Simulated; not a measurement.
# Changed inputs in constrained RPA: ZrSe2 (1T sheet)

Wanted: the sensitivity and cost of U and J for ZrSe2 (1T sheet).

Program: an electronic-structure code. Level of theory: constrained RPA on PBE, plane waves, PAW. Results are calculated unless marked as measured.

**1. The starting structure**

The cell holds 3 atoms: 1 Zr and 2 Se. Its edges and angles: a = 3.807 Å, b = 3.807 Å, c = 29.947 Å, α = 90.0°, β = 90.0°, γ = 120.0°. Vacuum lies along c.

The structure was relaxed with PBE. The structure was generated from a model, not taken from a measurement. The runs that relaxed it are not among those shown. The program's search for lower electronic states was switched off, so nothing shows that the state found is the lowest. The default PAW set here is soft_2. Its files were made with PBE. The Coulomb interaction is cut off across the vacuum.

**2. Base: Zr t2g, bands c1 to c3, 6×6×1 mesh, medium accuracy**

Constrained RPA screens the interaction with every transition except those inside the target bands, which a later many-body model would treat itself.

input.yaml

```yaml
crystal:
  lattice:
    - [0.0, 2.69193019, 2.69193019]
    - [2.69193019, -2.69193019, 0.0]
    - [17.28985399, 17.28985399, -17.28985399]
  atoms:
    - { symbol: Zr, position: [0.0, 0.0, 0.3184544851] }
    - { symbol: Se, position: [0.3333333333, 0.6666666667, 0.3711172951] }
    - { symbol: Se, position: [0.6666666667, 0.3333333333, 0.265791675] }
  periodic: [true, true, false]
kpoints:
  mp_grid: { grid: [6, 6, 1] }
hamiltonian:
  xc: pbe
scf:
  occupations: { method: gaussian, width: 0.08 }
  n_extra_bands: 19
  max_iter: 150
  lower_state_search: "off"
output:
  crpa:
    kmesh: [6, 6, 1]
    target_bands: [c1, c3]
    projections: [{ species: Zr, l: d, shell: 4, orbitals: [dxz, dyz, dxy] }]
  local_orbitals:
    kmesh: [12, 12, 1]
    orbitals: [{ species: Zr, l: d, shell: 4, orbitals: [dxz, dyz, dxy] }]
    window: { bands: [c1, c3] }
    seedname: lo
```

Run with:

```bash
> dft run input.yaml --threads 8 --pin off --max-ram 14745MiB --backend cpu --events-out ev --progress --plain --runs-dir out
```

Numbers of over 12 decimals in the logs are rounded to 6 here.

The program printed:

```text
scf.n_extra_bands = 19 over 22 filled bands (N_el = 44.0): the run solves 41 bands
Engine: dft, aarch64-unknown-linux-gnu
Pseudopotentials: kind: paw
Pseudopotential: Zr, paw, valence charge 12, recommended cutoff 420 eV (normal), Zr.paw
Pseudopotential: Se, paw, valence charge 16, recommended cutoff 420 eV (normal), Se.paw
Functional definition: PBE
  parameter kappa = 0.804
  parameter beta = 0.066725
  exchange = pbe_x(kappa = kappa, mu = beta*pi^2/3)
  correlation = pbe_c(beta = beta)
Crystal: 3 atoms, lattice volume = 375.872 Å³
Basis set: ecut = 420 eV, 7313 PW (Γ)
Bands: 41, of which v1, the nominal top of the filled ones, is band 22 counted from 1 (21 counted from 0)
Symmetry: 12 space group operations
Space group: P-3m1 (ITA 164), of the structure as read, at distance tolerance 7.2e-5 Å
k-points: 7 of 36
Non-local potential: Zr, projectors of the file, l = 0: 3, l = 1: 2, l = 2: 2, l = 3: 2
Non-local potential: Se, projectors of the file, l = 0: 2, l = 1: 2, l = 2: 3, l = 3: 1
PAW form: soft (Blöchl's): semilocal exchange-correlation on the pseudo side does not see the compensation charge
PAW one-centre angular grid: Zr, 590 points (default); XC on 64 Gauss nodes
PAW one-centre angular grid: Se, 590 points (default); XC on 64 Gauss nodes
Initial density: superposition of atomic densities (neutral atoms: chi_scale 0, normalization atom), corrected by the library's trained network
Initial wavefunctions: pseudopotential atomic-orbital guess
Functional: x = pbe(κ = 0.804, μ = 0.219515), c = pbe(β = 0.066725)
SCF iter   1: F=—  HF=-15126.048903 eV  |F-HF|=—  |Δ(HF+E_count)|=         —  Δρ=5.65e-4  dr2=2.62e-3  ethr=1.77e-3  ⟨swp⟩=9.4  Hψ=1802  notcnv=0  defer=50
preconditioner: auto → Resta (q_TF=auto, 1.908 Å⁻¹)  ε∞=1.4  [insulator: Δε(μ)=0.527 eV  Ē_g=11.964 eV  σ=0.080 eV  W_gap=1.00  n_scr=24 (ndim 8)  ℏωp=7.7 eV  f_vac=0.773  D(μ)=0.00/eV (n_scr^D=0)  ε∞_Penn≈1.4  vacuum switching on, ρ_ref=1.0e-2 e/Å³]
SCF iter   2: F=—  HF=-15126.043397 eV  |F-HF|=—  |Δ(HF+E_count)|=   5.51e-3  Δρ=4.66e-4  dr2=2.38e-3  ethr=5.95e-6  ⟨swp⟩=3.7  Hψ=588  notcnv=0  defer=86
SCF iter   3: F=—  HF=-15126.043150 eV  |F-HF|=—  |Δ(HF+E_count)|=   2.47e-4  Δρ=2.27e-4  dr2=1.30e-4  ethr=5.40e-6  ⟨swp⟩=2.0  Hψ=239  notcnv=0  defer=86
SCF iter   4: F=—  HF=-15126.043667 eV  |F-HF|=—  |Δ(HF+E_count)|=   5.17e-4  Δρ=7.29e-5  dr2=1.26e-5  ethr=2.95e-7  ⟨swp⟩=3.0  Hψ=317  notcnv=0  defer=86
SCF iter   5: F=—  HF=-15126.043791 eV  |F-HF|=—  |Δ(HF+E_count)|=   1.24e-4  Δρ=1.85e-5  dr2=1.22e-6  ethr=2.87e-8  ⟨swp⟩=3.3  Hψ=407  notcnv=0  defer=87
SCF iter   6: F=-15126.043792 eV  HF=-15126.043792 eV  |F-HF|=2.04e-8  |Δ(HF+E_count)|=   1.34e-6  Δρ=3.20e-6  dr2=7.74e-8  ethr=2.27e-10  ⟨swp⟩=20.1  Hψ=2402  notcnv=0
SCF 1 converged in 6 iterations: F = -15126.043792 eV  dr2 = 7.74e-8
[...]
NSCF: frozen V_eff on 22 k-points
NSCF: frozen V_eff on 7 k-points
[...]
cRPA screening: q 1/36
cRPA screening: q 2/36
cRPA screening: q 8/36 (q-point 3)
cRPA screening: q 14/36 (q-point 4)
cRPA screening: q 17/36 (q-point 8)
cRPA screening: q 23/36 (q-point 9)
cRPA screening: q 35/36 (q-point 15)
SCF converged after 6 iterations
Free energy (F): -15126.043792 eV
Harris-Foulkes:  -15126.043792 eV  (|F-HF|=2.04e-8)
Internal energy: -15126.043792 eV  (E = F + TS)
E sigma→0 (E₀):  -15126.043792 eV
Entropy (-TS):   -0.000000 eV (-0.000 meV/atom)
Fermi energy:    -5.381155 eV
--- Per-component energies (eV) ---
  E_band       = -1523.630571
  E_kinetic    = 569.059045
  E_local      = -87172.125044  (includes V_loc(G=0)·N_el)
  E_nonlocal   = -1114.197104
  E_hartree    = 43110.925823
  E_xc         = -370.642553
  E_vxc        = -387.870532  (∫ρ·V_xc dr)
  E_paw        = -6775.239659  (= ΣΔE_a)
  E_vpaw       = 359.695976  (= ΣTr[D̂ρ^β])
  E_aug_tail   = -0.001173  (compensation charges beyond the density's cutoff)
  E_ewald      = 36626.176873
  E_smearing   = -0.000000  (= −TS)
  E_closure    = -0.000000  (closes the sum)
  Σ components = -15126.043792   (vs F -15126.043792, Δ=0.00e0)
--- Band table (eV; the first three rows and the last of 7) ---
  k-point 0: bands = [... 18 lower, -8.1291, -6.7183, -5.6386, -5.6386, -4.5193, -4.5193, -3.9119, -1.1440, ... 15 higher]
  k-point 1: bands = [... 18 lower, -8.0156, -7.2052, -6.3100, -6.2913, -4.5480, -3.7891, -3.4398, -2.0355, ... 15 higher]
  k-point 2: bands = [... 18 lower, -8.2660, -7.9656, -6.7389, -6.6969, -4.9500, -3.2271, -2.9478, -1.4086, ... 15 higher]
  k-point 6: bands = [... 18 lower, -9.0139, -7.7044, -7.7044, -7.5640, -3.8079, -3.2079, -3.2079, -1.2602, ... 15 higher]
  the weakly bound empty levels are not read free of the cell's end (no_gap_told)
--- cRPA (band scheme, projected local orbitals): target bands 23..25 (1-based), 3 Wannier function(s), 6×6×1 mesh, 50 bands' worth read of 55 solved, ecut_chi 136.0 eV, v(q+G=0) probe_charge, pair densities all_electron ---
  bands read: the sum over 50 bands ends inside a degenerate multiplet in 1 slot, whose members it reads at an even weight; the widest, k=0: bands 50 to 51 (counted from 1) at 1/2 each
  χ-basis size per q: N_G = 1338..1389
  window electrons = 0.0000, filled by tetrahedron_uncorrected; constrained ε̄⁻¹(q = 0, 0) head = 0.411150; min gauge Gram eig = 0.6090
  Kanamori averages over each shell's own Wannier functions (sites counted from 0, functions from 1):
    Site 0, 4D, 3 of 5 d orbitals (Wannier functions 1, 2, 3; wannier90's mr 2, 3, 5):
      screened: U = 2.0075 eV, U' = 1.5346 eV, J = 0.2256 eV
      screened, to within: U = 3.5e-3 eV, U' = 3.5e-3 eV, J = 3.9e-4 eV
      bare: V = 9.2120 eV, V' = 8.5010 eV, J = 0.3234 eV
  Hermiticity witness max|P − P†| over intra, direct and exchange elements: 4.44e-15 eV (screened), 2.00e-17 eV (bare)
  Reality witness max|Im| over intra, direct and exchange elements: 8.63e-17 eV (screened), 6.66e-17 eV (bare)
```

Elapsed: 1.7 min, on 8 threads of Arm Neoverse V2, shared host; peak memory 2.9 GiB; 12 min of CPU time.

This step gave:

```
U                                                 : 2.008 eV
U prime (inter-orbital)                           : 1.535 eV
J                                                 : 0.2256 eV
bare V                                            : 9.212 eV
bare J                                            : 0.3234 eV
stated bound on U                                 : 0.003444 eV
U over bare V                                     : 0.2179
electrons in the window                           : 0
head of the constrained inverse dielectric matrix : 0.4111
least eigenvalue of the projection's overlap      : 0.6090
target functions                                  : 3
bands in the sums                                 : 50
r.m.s. miss of the model bands                    : 0.002794 eV
width of the target bands                         : 2.388 eV
weight of the projected orbitals in the window    : 0.8019
```

On the Zr t2g shell, screening brings the on-site interaction from 9.2 eV down to U = 2.01 eV.

**3. Changed: 3×3×1 mesh**

input.yaml, as its differences from that of step 2:

```diff
@@ -21,9 +21,4 @@
   crpa:
-    kmesh: [6, 6, 1]
+    kmesh: [3, 3, 1]
     target_bands: [c1, c3]
     projections: [{ species: Zr, l: d, shell: 4, orbitals: [dxz, dyz, dxy] }]
-  local_orbitals:
-    kmesh: [12, 12, 1]
-    orbitals: [{ species: Zr, l: d, shell: 4, orbitals: [dxz, dyz, dxy] }]
-    window: { bands: [c1, c3] }
-    seedname: lo
```

The program printed:

```text
[...]
Crystal: 3 atoms, lattice volume = 375.872 Å³
Basis set: ecut = 420 eV, 7313 PW (Γ)
Bands: 41, of which v1, the nominal top of the filled ones, is band 22 counted from 1 (21 counted from 0)
Symmetry: 12 space group operations
[...]
k-points: 7 of 36
[...]
SCF iter   1: F=—  HF=-15126.048903 eV  |F-HF|=—  |Δ(HF+E_count)|=         —  Δρ=5.65e-4  dr2=2.62e-3  ethr=1.77e-3  ⟨swp⟩=9.4  Hψ=1802  notcnv=0  defer=50
[...]
SCF iter   6: F=-15126.043792 eV  HF=-15126.043792 eV  |F-HF|=2.04e-8  |Δ(HF+E_count)|=   1.34e-6  Δρ=3.20e-6  dr2=7.74e-8  ethr=2.27e-10  ⟨swp⟩=20.1  Hψ=2402  notcnv=0
SCF 1 converged in 6 iterations: F = -15126.043792 eV  dr2 = 7.74e-8
[...]
NSCF: frozen V_eff on 3 k-points
[...]
cRPA screening: q 1/9
cRPA screening: q 2/9
cRPA screening: q 8/9 (q-point 5)
SCF converged after 6 iterations
Free energy (F): -15126.043792 eV
[...]
Internal energy: -15126.043792 eV  (E = F + TS)
E sigma→0 (E₀):  -15126.043792 eV
Entropy (-TS):   -0.000000 eV (-0.000 meV/atom)
Fermi energy:    -5.381155 eV
[...]
--- Band table (eV; the first three rows and the last of 7) ---
  k-point 0: bands = [... 18 lower, -8.1291, -6.7183, -5.6386, -5.6386, -4.5193, -4.5193, -3.9119, -1.1440, ... 15 higher]
  k-point 1: bands = [... 18 lower, -8.0156, -7.2052, -6.3100, -6.2913, -4.5480, -3.7891, -3.4398, -2.0355, ... 15 higher]
  k-point 2: bands = [... 18 lower, -8.2660, -7.9656, -6.7389, -6.6969, -4.9500, -3.2271, -2.9478, -1.4086, ... 15 higher]
  k-point 6: bands = [... 18 lower, -9.0139, -7.7044, -7.7044, -7.5640, -3.8079, -3.2079, -3.2079, -1.2602, ... 15 higher]
  the weakly bound empty levels are not read free of the cell's end (no_gap_told)
[...]
χ-basis size per q: N_G = 1338..1389
[...]
Site 0, 4D, 3 of 5 d orbitals (Wannier functions 1, 2, 3; wannier90's mr 2, 3, 5):
      screened: U = 1.7624 eV, U' = 1.2674 eV, J = 0.2354 eV
      screened, to within: U = 3.7e-3 eV, U' = 3.7e-3 eV, J = 4.7e-4 eV
      bare: V = 9.5798 eV, V' = 8.8504 eV, J = 0.3347 eV
[...]
```

Wall time 25 s (8 threads); peak memory 2.7 GiB.

Numbers from this step:

| Property | Result |
| --- | --- |
| U | 1.762 eV |
| U prime (inter-orbital) | 1.267 eV |
| J | 0.2354 eV |
| bare V | 9.580 eV |
| bare J | 0.3347 eV |
| stated bound on U | 0.003638 eV |
| U over bare V | 0.1840 |
| electrons in the window | 0 |
| head of the constrained inverse dielectric matrix | 0.3355 |
| least eigenvalue of the projection's overlap | 0.6897 |
| target functions | 3 |
| bands in the sums | 50 |
| width of the target bands | 2.388 eV |
| weight of the projected orbitals in the window | 0.8019 |

On the Zr t2g shell, screening brings the on-site interaction from 9.6 eV down to U = 1.76 eV.

**4. Changed: sums over states on smooth products**

input.yaml, as its differences from that of step 3:

```diff
@@ -21,4 +21,8 @@
   crpa:
-    kmesh: [3, 3, 1]
+    kmesh: [6, 6, 1]
     target_bands: [c1, c3]
     projections: [{ species: Zr, l: d, shell: 4, orbitals: [dxz, dyz, dxy] }]
+    accuracy: sum_over_states
+    pair_densities: pseudo
+    n_empty_bands: 44
+    ecut_chi: 136
```

The program printed:

```text
[...]
Crystal: 3 atoms, lattice volume = 375.872 Å³
Basis set: ecut = 420 eV, 7313 PW (Γ)
Bands: 41, of which v1, the nominal top of the filled ones, is band 22 counted from 1 (21 counted from 0)
Symmetry: 12 space group operations
[...]
k-points: 7 of 36
[...]
χ-basis size per q: N_G = 1338..1389
[...]
U and J over all bands: no bound (output.crpa.accuracy: sum_over_states); those below are of the sums over the bands read on the sphere of ecut_chi alone
[...]
Site 0, 4D, 3 of 5 d orbitals (Wannier functions 1, 2, 3; wannier90's mr 2, 3, 5):
      screened: U = 2.1057 eV, U' = 1.5543 eV, J = 0.2627 eV
      bare: V = 9.2120 eV, V' = 8.5010 eV, J = 0.3234 eV
[...]
[key lines of the parts left out:]
SCF converged after 6 iterations
Free energy (F): -15126.043792 eV
Fermi energy:    -5.381155 eV
```

It took 8.7 s on 8 threads; peak memory 1.1 GiB; 60 s of CPU time.

This variant gives U = 2.11 eV against 2.01 eV. It is a finite sum over empty states with no bound on its error and stays out of the table below.

**5. Changed: accuracy high**

input.yaml, as its differences from that of step 4:

```diff
@@ -24,5 +24,2 @@
     projections: [{ species: Zr, l: d, shell: 4, orbitals: [dxz, dyz, dxy] }]
-    accuracy: sum_over_states
-    pair_densities: pseudo
-    n_empty_bands: 44
-    ecut_chi: 136
+    accuracy: high
```

The program printed:

```text
[...]
Crystal: 3 atoms, lattice volume = 375.872 Å³
Basis set: ecut = 420 eV, 7313 PW (Γ)
Bands: 41, of which v1, the nominal top of the filled ones, is band 22 counted from 1 (21 counted from 0)
Symmetry: 12 space group operations
[...]
k-points: 7 of 36
[...]
the weakly bound empty levels are not read free of the cell's end (no_gap_told)
[...]
χ-basis size per q: N_G = 1338..1389
[...]
Site 0, 4D, 3 of 5 d orbitals (Wannier functions 1, 2, 3; wannier90's mr 2, 3, 5):
      screened: U = 2.0079 eV, U' = 1.5349 eV, J = 0.2257 eV
      screened, to within: U = 4.6e-4 eV, U' = 4.6e-4 eV, J = 5.3e-5 eV
      bare: V = 9.2120 eV, V' = 8.5010 eV, J = 0.3234 eV
[...]
[key lines of the parts left out:]
SCF converged after 6 iterations
Free energy (F): -15126.043792 eV
Fermi energy:    -5.381155 eV
```

The job ended after 2.5 min (8 threads; peak memory 3 GiB).

This step gave:

- U: 2.008 eV
- U prime (inter-orbital): 1.535 eV
- J: 0.2257 eV
- bare V: 9.212 eV
- bare J: 0.3234 eV
- stated bound on U: 4.56e-4 eV
- U over bare V: 0.2180
- electrons in the window: 0
- head of the constrained inverse dielectric matrix: 0.4112
- least eigenvalue of the projection's overlap: 0.6090
- target functions: 3
- bands in the sums: 50
- width of the target bands: 2.388 eV
- weight of the projected orbitals in the window: 0.8019

On the Zr t2g shell, screening brings the on-site interaction from 9.2 eV down to U = 2.01 eV.

[end of part 1 of 2]

[Paths, hosts, dates, memory and timing lines, banners, echoed tables and standing remarks are left out of the program output.]

[Logs are printed without paths, hosts, clocks, repeated set-up lines and the standing remarks that a program may print on its own settings, such as how far it seeks lower states.]

[Runs of the session that timed out or met a known fault of the program may be left out.]

[Hosts, paths, dates, database ids (printed as entryN), source tags and the programs' standing remarks are cut or masked in the printed files.]
